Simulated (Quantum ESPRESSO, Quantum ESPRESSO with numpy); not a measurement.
# Strain and the band edges of NaAgBr2 (invented, started as alpha-NaFeO2), part 2 of 2

Wanted: volume and shear deformation potentials of NaAgBr2 (invented, started as alpha-NaFeO2), with elastic constants from the same runs. The cell was relaxed beforehand at this level; its volume lies 13.5 % under that of the starting entry.

Quantum ESPRESSO 7.5; DFT PBEsol, scalar-relativistic, plane waves, GBRV ultrasoft pseudopotentials.

So far. Step 2 (Ground state): At this level the gap is 1.99 eV on the k-mesh of the self-consistent run, which can miss the band edges. Step 3 (Curvature at the band edges): The refined gap is 1.993 eV, within a few meV of the value on the ground-state mesh.

**8. Ground state of the strained cell: along z, +1 %**

A stretch along z gives the potentials and stresses for that axis.

The cell differs from the one that the last finished run ended in (a 6.921 → 7.052 Å, b 6.921 → 7.052 Å, c 6.921 → 7.052 Å, α 34.5 → 34.2°, β 34.5 → 34.2°, γ 34.5 → 34.2°).

relax.in reads:

```
&CONTROL
  calculation   = 'relax'
  prefix        = 'x'
  outdir        = './tmp'
  pseudo_dir    = './pseudo'
  tprnfor       = .true.
  tstress       = .true.
  forc_conv_thr = 1.5d-04
  etot_conv_thr = 1.0d-06
  nstep         = 40
/
&SYSTEM
  ibrav       = 0
  nat         = 4
  ntyp        = 3
  ecutwfc     = 45.0
  ecutrho     = 270.0
  occupations = 'fixed'
  nbnd        = 23
/
&ELECTRONS
  conv_thr         = 1.0d-10
  mixing_beta      = 0.7
  electron_maxstep = 100
/
&IONS
/
ATOMIC_SPECIES
 Na     22.9898  Na.upf
 Ag    107.8682  Ag.upf
 Br     79.9040  Br.upf
CELL_PARAMETERS angstrom
     2.072593190    1.196612236    6.633700040
    -2.072593190    1.196612236    6.633700040
     0.000000000   -2.393224472    6.633700040
ATOMIC_POSITIONS crystal
 Na     0.000000000   0.000000000   0.000000000
 Ag     0.500000000   0.500000000   0.500000000
 Br     0.245311784   0.245311784   0.245311784
 Br     0.754688216   0.754688216   0.754688216
K_POINTS automatic
 6 6 6 0 0 0
```

Command:

```console
> OMP_NUM_THREADS=1 mpirun -n 4 pw.x -nk 4 -in relax.in > relax.out
```

What it wrote:

```text
[banner, memory and clock lines left out]
Program PWSCF v.7.5

     Message from routine setup:
     using ibrav=0 with symmetry is DISCOURAGED, use correct ibrav instead

     G-vector sticks info

     bravais-lattice index     =            0
     lattice parameter (alat)  =      13.3267  a.u.
     unit-cell volume          =     666.1487 (a.u.)^3
     number of atoms/cell      =            4
     number of atomic types    =            3
     number of electrons       =        42.00
[...]
bfgs converged in   6 scf cycles and   5 bfgs steps
     (criteria: energy <  1.0E-06 Ry, force <  1.5E-04 Ry/Bohr)

     End of BFGS Geometry Optimization

     Final energy             =    -472.0049220225 Ry

     File ./tmp/x.bfgs deleted, as requested
Begin final coordinates

ATOMIC_POSITIONS (crystal)
[...]
Br               0.2451401862        0.2451401862        0.2451401862
Br               0.7548598138        0.7548598138        0.7548598138
End final coordinates

     XML data file, charge density, pseudopotentials, collected wavefunctions
[key lines of the parts left out:]
!    total energy              =    -472.00492202 Ry
convergence has been achieved in   7 iterations
```

The job ended after 2.5 min (4 MPI ranks of Arm Neoverse V2, shared host; peak memory 0.18 GiB).

No atom moved by 0.005 Å in the relaxation.

**9. Strained cell: along z, +1 %**

bands.in reads:

```
&CONTROL
  verbosity = 'high'
  calculation   = 'bands'
  prefix        = 'x'
  outdir        = './tmp'
  pseudo_dir    = './pseudo'
/
&SYSTEM
  nbnd = 29
  ibrav       = 0
  nat         = 4
  ntyp        = 3
  ecutwfc     = 45.0
  ecutrho     = 270.0
  occupations = 'fixed'
/
&ELECTRONS
  diago_full_acc = .true.
  diago_thr_init = 1.0d-9
  conv_thr         = 1.0d-10
  mixing_beta      = 0.7
  electron_maxstep = 100
/
ATOMIC_SPECIES
 Na     22.9898  Na.upf
 Ag    107.8682  Ag.upf
 Br     79.9040  Br.upf
CELL_PARAMETERS angstrom
     2.072593190    1.196612236    6.633700040
    -2.072593190    1.196612236    6.633700040
     0.000000000   -2.393224472    6.633700040
ATOMIC_POSITIONS crystal
 Na     0.000000000   0.000000000   0.000000000
 Ag     0.500000000   0.500000000   0.500000000
 Br     0.245140186   0.245140186   0.245140186
 Br     0.754859814   0.754859814   0.754859814
K_POINTS crystal
 2
   0.000000000  0.000000000  0.000000000 1
   0.500000000  0.500000000  0.500000000 1
```

Command:

```console
> OMP_NUM_THREADS=1 mpirun -n 4 pw.x -nk 4 -in bands.in > bands.out
```

What it wrote:

```text
[banner, memory and clock lines left out]
Program PWSCF v.7.5

     Atomic positions and unit cell read from directory:
     ./tmp/x.save/

     Message from routine setup:
     using ibrav=0 with symmetry is DISCOURAGED, use correct ibrav instead

     Message from routine divide_et_impera:
     suboptimal parallelization: some nodes have no k-points

     G-vector sticks info

     bravais-lattice index     =            0
     lattice parameter (alat)  =      13.3267  a.u.
     unit-cell volume          =     666.1487 (a.u.)^3
     number of atoms/cell      =            4
[...]
-84.4605 -48.0090 -47.9994 -47.9994 -45.4876 -17.5778 -17.5731 -17.5731
    -9.3115  -8.8861   0.8454   1.7424   1.7424   2.9333   2.9333   3.2582
     3.6993   3.6993   3.8208   4.8841   4.8841   6.9640   9.3978  12.5271
    12.5271  12.9742  14.3329  14.3329  14.6539

          k = 0.0000 0.0000 0.5315 (  3404 PWs)   bands (ev):

   -84.4605 -48.0090 -47.9995 -47.9995 -45.4876 -17.5778 -17.5731 -17.5731
    -9.1867  -9.0261   1.4412   1.7746   1.7746   2.5512   2.9344   2.9344
     3.3511   3.5683   3.5683   4.9871   4.9871   8.4712   9.1492  12.1778
    12.8800  12.8800  13.5711  14.6406  14.6406

     XML data file, pseudopotentials, collected wavefunctions
```

Run time: 4.1 s. Hardware: 4 MPI ranks; peak memory 0.18 GiB; 16 s of CPU time.

From the highest filled level of the list; bands 1 to 21 are filled. Levels at the listed points:

```
 k1   k2   k3  band 19 (eV)  band 20 (eV)  band 21 (eV)  band 22 (eV)  band 23 (eV)  band 24 (eV)
  0    0    0        -1.166        -0.103        -0.103         1.977         4.411          7.54
0.5  0.5  0.5        -1.419             0             0         3.484         4.162         7.191
```

**10. Ground state of the strained cell: along z, -1 %**

The same strain reversed: the difference of the two runs gives the linear term.

The cell differs from the one that the last finished run ended in (a 7.052 → 6.929 Å, b 7.052 → 6.929 Å, c 7.052 → 6.929 Å, α 34.2 → 34.8°, β 34.2 → 34.8°, γ 34.2 → 34.8°).

relax.in, as its differences from that of step 8:

```diff
@@ -32,5 +32,5 @@
 CELL_PARAMETERS angstrom
-     2.072593190    1.196612236    6.633700040
-    -2.072593190    1.196612236    6.633700040
-     0.000000000   -2.393224472    6.633700040
+     2.072593190    1.196612236    6.502339644
+    -2.072593190    1.196612236    6.502339644
+     0.000000000   -2.393224472    6.502339644
 ATOMIC_POSITIONS crystal
```

Command:

```console
> OMP_NUM_THREADS=1 mpirun -n 4 pw.x -nk 4 -in relax.in > relax.out
```

What it wrote:

```text
[banner, memory and clock lines left out]
Program PWSCF v.7.5

     Message from routine setup:
     using ibrav=0 with symmetry is DISCOURAGED, use correct ibrav instead

     G-vector sticks info

     bravais-lattice index     =            0
     lattice parameter (alat)  =      13.0935  a.u.
     unit-cell volume          =     652.9576 (a.u.)^3
     number of atoms/cell      =            4
     number of atomic types    =            3
     number of electrons       =        42.00
[...]
bfgs converged in   6 scf cycles and   5 bfgs steps
     (criteria: energy <  1.0E-06 Ry, force <  1.5E-04 Ry/Bohr)

     End of BFGS Geometry Optimization

     Final energy             =    -472.0048967029 Ry

     File ./tmp/x.bfgs deleted, as requested
Begin final coordinates

ATOMIC_POSITIONS (crystal)
[...]
Br               0.2455043164        0.2455043164        0.2455043164
Br               0.7544956836        0.7544956836        0.7544956836
End final coordinates

     XML data file, charge density, pseudopotentials, collected wavefunctions
[key lines of the parts left out:]
!    total energy              =    -472.00489670 Ry
convergence has been achieved in   9 iterations
```

Wall time 2.6 min (4 MPI ranks); peak memory 0.18 GiB; 10 min of CPU time.

Hardly anything moved in the relaxation; the energy changed by under 0.2 meV an atom.

**11. Strained cell: along z, -1 %**

bands.in, as its differences from that of step 9:

```diff
@@ -28,5 +28,5 @@
 CELL_PARAMETERS angstrom
-     2.072593190    1.196612236    6.633700040
-    -2.072593190    1.196612236    6.633700040
-     0.000000000   -2.393224472    6.633700040
+     2.072593190    1.196612236    6.502339644
+    -2.072593190    1.196612236    6.502339644
+     0.000000000   -2.393224472    6.502339644
 ATOMIC_POSITIONS crystal
@@ -34,4 +34,4 @@
  Ag     0.500000000   0.500000000   0.500000000
- Br     0.245140186   0.245140186   0.245140186
- Br     0.754859814   0.754859814   0.754859814
+ Br     0.245504316   0.245504316   0.245504316
+ Br     0.754495684   0.754495684   0.754495684
 K_POINTS crystal
```

Command:

```console
> OMP_NUM_THREADS=1 mpirun -n 4 pw.x -nk 4 -in bands.in > bands.out
```

What it wrote:

```text
[banner, memory and clock lines left out]
Program PWSCF v.7.5

     Atomic positions and unit cell read from directory:
     ./tmp/x.save/

     Message from routine setup:
     using ibrav=0 with symmetry is DISCOURAGED, use correct ibrav instead

     Message from routine divide_et_impera:
     suboptimal parallelization: some nodes have no k-points

     G-vector sticks info

     bravais-lattice index     =            0
     lattice parameter (alat)  =      13.0935  a.u.
     unit-cell volume          =     652.9576 (a.u.)^3
     number of atoms/cell      =            4
[...]
-84.2719 -47.8222 -47.8106 -47.8106 -45.2255 -17.3202 -17.3121 -17.3121
    -9.1538  -8.6856   0.9940   1.8745   1.8745   3.1131   3.1131   3.4682
     3.8809   3.8809   4.0924   5.0993   5.0993   7.2239   9.5681  12.6571
    12.6571  13.4599  14.4905  14.4905  15.0490

          k = 0.0000 0.0000 0.5328 (  3380 PWs)   bands (ev):

   -84.2719 -47.8224 -47.8106 -47.8106 -45.2255 -17.3203 -17.3122 -17.3122
    -9.0112  -8.8466   1.6308   1.9121   1.9121   2.7501   3.1144   3.1144
     3.5580   3.7304   3.7304   5.2155   5.2155   8.7598   9.4079  12.5736
    13.0376  13.0376  13.8972  14.8365  14.8365

     XML data file, pseudopotentials, collected wavefunctions
```

It took 4 s on 4 MPI ranks; peak memory 0.18 GiB; 16 s of CPU time.

From the highest filled level of the list; bands 1 to 21 are filled. Levels at the listed points:

```
 k1   k2   k3  band 19 (eV)  band 20 (eV)  band 21 (eV)  band 22 (eV)  band 23 (eV)  band 24 (eV)
  0    0    0        -1.123       -0.1162       -0.1162         2.008         4.353         7.442
0.5  0.5  0.5        -1.485             0             0         3.544         4.192         7.358
```

**12. Deformation potentials**

Levels of different cells share no zero. Differences between bands need none; single edges are taken against the potential at the nuclei and a deep semicore band.

This step: DFT PBEsol, scalar-relativistic, plane waves, GBRV ultrasoft pseudopotentials (Quantum ESPRESSO with numpy post-processing).

Numbers from this step:

```yaml
modulus_for_uniform_scaling_voigt: 32.8 GPa
conduction_volume_potential: -3.391 eV, from the deepest semicore band
valence_volume_potential: -1.772 eV, from the deepest semicore band
bulk_modulus: 32.5 GPa
volume_deformation_potential_of_the_gap: -1.619 eV, dE_gap/dlnV
pressure_coefficient_of_the_gap: 49.6 meV/GPa
```

Central differences at +-0.01; hydro per unit volume strain; mean over a degenerate set; potential at the nuclei: smooth potential under a Gaussian of 0.2 Å, mean over atoms; neither reference gives absolute potentials. Deformation, by row:

```
strain        band  point  kx (Å⁻¹)  ky (Å⁻¹)  kz (Å⁻¹)  dE/d(strain), from the electrostatic potential at the nuclei (eV)  the same from the deepest semicore band (eV)  lowest branch less the mean (eV)  highest branch less the mean (eV)
 hydro  conduction      Γ         0         0         0                                                               -2.7                                        -3.391                                 -                                  -
 hydro     valence      T         0         0    -0.478                                                             -1.081                                        -1.772                                 0                                  0
    zz  conduction      Γ         0         0         0                                                             -2.299                                        -3.569                                 -                                  -
    zz     valence      T         0         0    -0.478                                                             -0.727                                        -1.996                                 0                                  0
```

One per cent more volume, by uniform scaling, moves the gap of 1.99 eV by -16 meV.

**13. Ground state of the strained cell: along x, +1 %**

A run of this session that gave no result, listed at the end.

This step: DFT PBEsol, scalar-relativistic, plane waves, GBRV ultrasoft pseudopotentials (Quantum ESPRESSO 7.5).

The cell differs from the one that the last finished run ended in (a 6.929 → 6.997 Å, b 6.929 → 6.997 Å, c 6.929 → 6.990 Å, α 34.8 → 34.6°, β 34.8 → 34.6°).

relax.in, as its differences from that of step 10:

```diff
@@ -32,5 +32,5 @@
 CELL_PARAMETERS angstrom
-     2.072593190    1.196612236    6.502339644
-    -2.072593190    1.196612236    6.502339644
-     0.000000000   -2.393224472    6.502339644
+     2.093319122    1.196612236    6.568019842
+    -2.093319122    1.196612236    6.568019842
+     0.000000000   -2.393224472    6.568019842
 ATOMIC_POSITIONS crystal
```

Command:

```console
> OMP_NUM_THREADS=1 mpirun -n 4 pw.x -nk 4 -in relax.in > relax.out
```

What it wrote:

```text
[banner, memory and clock lines left out]
Program PWSCF v.7.5

     Message from routine setup:
     using ibrav=0 with symmetry is DISCOURAGED, use correct ibrav instead

     G-vector sticks info

     bravais-lattice index     =            0
     lattice parameter (alat)  =      13.2217  a.u.
     unit-cell volume          =     666.1487 (a.u.)^3
     number of atoms/cell      =            4
     number of atomic types    =            3
     number of electrons       =        42.00
     number of Kohn-Sham states=           23
     kinetic-energy cutoff     =      45.0000  Ry
     charge density cutoff     =     270.0000  Ry
     scf convergence threshold =      1.0E-10
     mixing beta               =       0.7000
     number of iterations used =            8  plain     mixing
     energy convergence thresh.=      1.0E-06
     force convergence thresh. =      1.5E-04
     Exchange-correlation= SLA  PW   PSX  PSC
                           (   1   4  10   8   0   0   0)
     nstep                     =           40

     celldm(1)=  13.221704  celldm(2)=   0.000000  celldm(3)=   0.000000
     celldm(4)=   0.000000  celldm(5)=   0.000000  celldm(6)=   0.000000

     crystal axes: (cart. coord. in units of alat)
               a(1) = (   0.299190   0.171027   0.938741 )
               a(2) = (  -0.299190   0.171027   0.938741 )
               a(3) = (   0.000000  -0.342054   0.938741 )

     reciprocal axes: (cart. coord. in units 2 pi/alat)
               b(1) = (  1.671180  0.974505  0.355085 )
               b(2) = ( -1.671180  0.974505  0.355085 )
               b(3) = (  0.000000 -1.949009  0.355085 )

     PseudoPot. # 1 for Na read from file:
     ./pseudo/Na.upf
     Pseudo is Ultrasoft, Zval =  9.0
     Using radial grid of  819 points,  5 beta functions with:
                l(1) =   0
                l(2) =   0
                l(3) =   1
[...]
Q(r) pseudized with  8 coefficients,  rinner =    1.250   1.250   1.250
                                                       1.250   1.250

     PseudoPot. # 2 for Ag read from file:
     ./pseudo/Ag.upf
     Pseudo is Ultrasoft + core correction, Zval = 19.0
     Using radial grid of  887 points,  6 beta functions with:
[...]
Q(r) pseudized with  6 coefficients,  rinner =    1.300   1.300   1.300
                                                       1.300   1.300

     PseudoPot. # 3 for Br read from file:
     ./pseudo/Br.upf
     Pseudo is Ultrasoft + core correction, Zval =  7.0
     Using radial grid of  879 points,  6 beta functions with:
[...]
l(5) =   2
                l(6) =   2
     Q(r) pseudized with  8 coefficients,  rinner =    1.200   1.200   1.200
                                                       1.200   1.200

[...]
k = 1.1141-0.3248 0.0592 (  3392 PWs)   bands (ev):

[...]
k = 1.1141-0.6497 0.1184 (  3403 PWs)   bands (ev):

[...]
k = 1.1141 0.9745-0.1775 (  3398 PWs)   bands (ev):

[...]
k = 0.0000-1.2993-0.2959 (  3392 PWs)   bands (ev):

[...]
k = 0.0000-1.6242-0.2367 (  3409 PWs)   bands (ev):

[...]
3.0667   3.5728   3.7456   4.4933   4.8865   8.8715   9.8570

          k = 0.0000 0.0000-0.5326 (  3412 PWs)   bands (ev):

   -84.4727 -48.0225 -48.0112 -48.0103 -45.4794 -17.5710 -17.5651 -17.5644
    -9.1803  -9.0200   1.4675   1.7534   1.7576   2.5727   2.9191   2.9271
     3.3510   3.5279   3.5492   4.9617   4.9825   8.4606   9.1419

     highest occupied, lowest unoccupied level (ev):     4.9825    6.9529

!    total energy              =    -472.00491676 Ry
[...]
The total energy is the sum of the following terms:
     one-electron contribution =    -305.36468052 Ry
     hartree contribution      =     164.87831897 Ry
     xc contribution           =     -82.27593407 Ry
     ewald contribution        =    -249.24262114 Ry

     convergence has been achieved in   7 iterations

     Forces acting on atoms (cartesian axes, Ry/au):

[...]
atom    3 type  3   force =    -0.00000000    0.00024290   -0.00060367
     atom    4 type  3   force =     0.00000000   -0.00024290    0.00060367

     Total force =     0.000920     Total SCF correction =     0.000001

     Computing stress (Cartesian axis) and pressure

          total   stress  (Ry/bohr**3)                   (kbar)     P=       -5.30
[...]
-0.00000000  -0.00003038  -0.00000195           -0.00       -4.47       -0.29
   0.00000000  -0.00000195  -0.00003197            0.00       -0.29       -4.70

     Energy error            =      1.2E-06 Ry
     Gradient error          =      6.0E-04 Ry/Bohr

     number of scf cycles    =   3
     number of bfgs steps    =   2

     energy             old  =    -472.0049155792 Ry
     energy             new  =    -472.0049167628 Ry

     CASE: energy            _new < energy            _old

     new trust radius        =       0.0012919093 bohr
     new conv_thr            =            1.2E-12 Ry

ATOMIC_POSITIONS (crystal)
[...]
Br               0.2453131733        0.2453131733        0.2450872593
Br               0.7546868267        0.7546868267        0.7549127407

     Writing config-only to output data dir ./tmp/x.save/ :
     XML data file
     NEW-OLD atomic charge density approx. for the potential

     per-process dynamical memory:    93.7 Mb

     Self-consistent Calculation

[...]
Threshold (ethr) on eigenvalues was too large:
     Diagonalizing with lowered threshold

[...]
ethr =  1.90E-13,  avg # of iterations =  7.1

     total energy              =    -472.00491832 Ry
     estimated scf accuracy    <          5.6E-11 Ry

     iteration #  6     ecut=    45.00 Ry     beta= 0.70
     Davidson diagonalization with overlap
     ethr =  1.34E-13,  avg # of iterations =  2.7

     total energy              =    -472.00491832 Ry
     estimated scf accuracy    <          3.5E-12 Ry

     iteration #  7     ecut=    45.00 Ry     beta= 0.70
     Davidson diagonalization with overlap
```

Elapsed: 3.6 min, on 4 MPI ranks; peak memory 0.18 GiB.

The run was cut off at the time limit before the relaxation met all its tests.

**14. Summary of results**

```json
{
 "modulus for uniform scaling (Voigt)": "32.8 GPa",
 "conduction volume potential": "-3.391 eV, from the deepest semicore band",
 "valence volume potential": "-1.772 eV, from the deepest semicore band",
 "bulk modulus": "32.5 GPa",
 "volume deformation potential of the gap": "-1.619 eV, dE_gap/dlnV",
 "pressure coefficient of the gap": "49.6 meV/GPa"
}
```

**Reading.** The gap changes by -1.62 eV per unit of uniform volume strain, and by 50 meV per GPa of hydrostatic pressure. Uniform shrinking of the cell opens the gap. Differences between bands need no reference. Shifts of a single edge depend on the reference, and neither one used here is absolute. Spin–orbit coupling is left out, which can shift and split bands of the heavier elements. The structure was built on a prototype and is not known to exist; its stability against other structures was not tested.

[Launcher and loader lines and one remark on files are left out of these logs.]

[Logs are printed without paths, hosts, clocks, repeated set-up lines and the standing remarks that a program may print on its own settings, such as how far it seeks lower states.]

[Hosts, paths, dates, database ids (printed as entryN), source tags and the programs' standing remarks are cut or masked in the printed files.]
